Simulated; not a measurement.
# Is the response still linear at 0.3 V/Å? 1T-HgBrI bilayer, like faces together

The dipole of a slab grows in proportion to a weak field along its normal. Does the weak-field slope carry to a strong field?

**Method.** Plane waves with PAW datasets (the program's set soft_2), PBE-D3(BJ); atoms held at their relaxed places, 18 Å of vacuum, dipole correction, cell area 15.22 Å², 18×18 k-points, smearing 0.02585 eV. Without field the slab has a gap of 1.45 eV.

| run | field (V/Å) | dipole (e·Å) |
| --- | --- | --- |
| run 1 | −0.05 | −0.04240 |
| run 2 | 0.00 | 0.00166 |
| run 3 | 0.05 | 0.04573 |
| run 4 | 0.10 | 0.08981 |
| run 5 | 0.30 | ? |

**Question.** What value belongs in the row marked “?”, and how far can the other rows tell?

A least-squares line through the 4 rows shown has slope 0.881400 and intercept 0.001665; no row lies more than 0.00001 e·Å off it. A perfect conductor with that slope would be 180.95 × 0.88140 / 15.22 = 10.48 Å thick. At 0.30 it gives 0.881400 × 0.30 + 0.001665 = 0.26608 e·Å, beyond the rows fitted. Rounding and scatter of the rows alone allow about ±0.00002 e·Å there.

The run itself gives 0.26642 e·Å: a miss of +0.00034 e·Å. That is under 1 % of the induced dipole, so the response is still linear.

**Limits.** Ions are held, so this is the electronic response. Of the series that stay linear within 1 %, this collection keeps about one in seven, and it keeps all that bend. Spin-orbit coupling is left out, which changes the bands of elements this heavy.

Wall times in the study that this comes from, which may hold more runs than are used here (HgIBr, 6 atoms, cutoff 420 eV), all on 4 threads of Intel Xeon Platinum 8375C at 2.90GHz (Ice Lake), shared host:

| run | level | k-mesh | runs | wall time |
| --- | --- | --- | --- | --- |
| cell relaxation | PBE-D3(BJ) | 12×12×1 | 1 | 4.6 min |
| SCF, bands and DOS | PBE-D3(BJ) | 18×18×1 | 2 | 39 to 51 s each |
| SCF and bands | PBE-D3(BJ) | 18×18×1 | 4 | 26 to 33 s each |
| SCF and bands | PBE, spin-orbit | 12×12×1 | 2 | 1.9 to 2 min each |
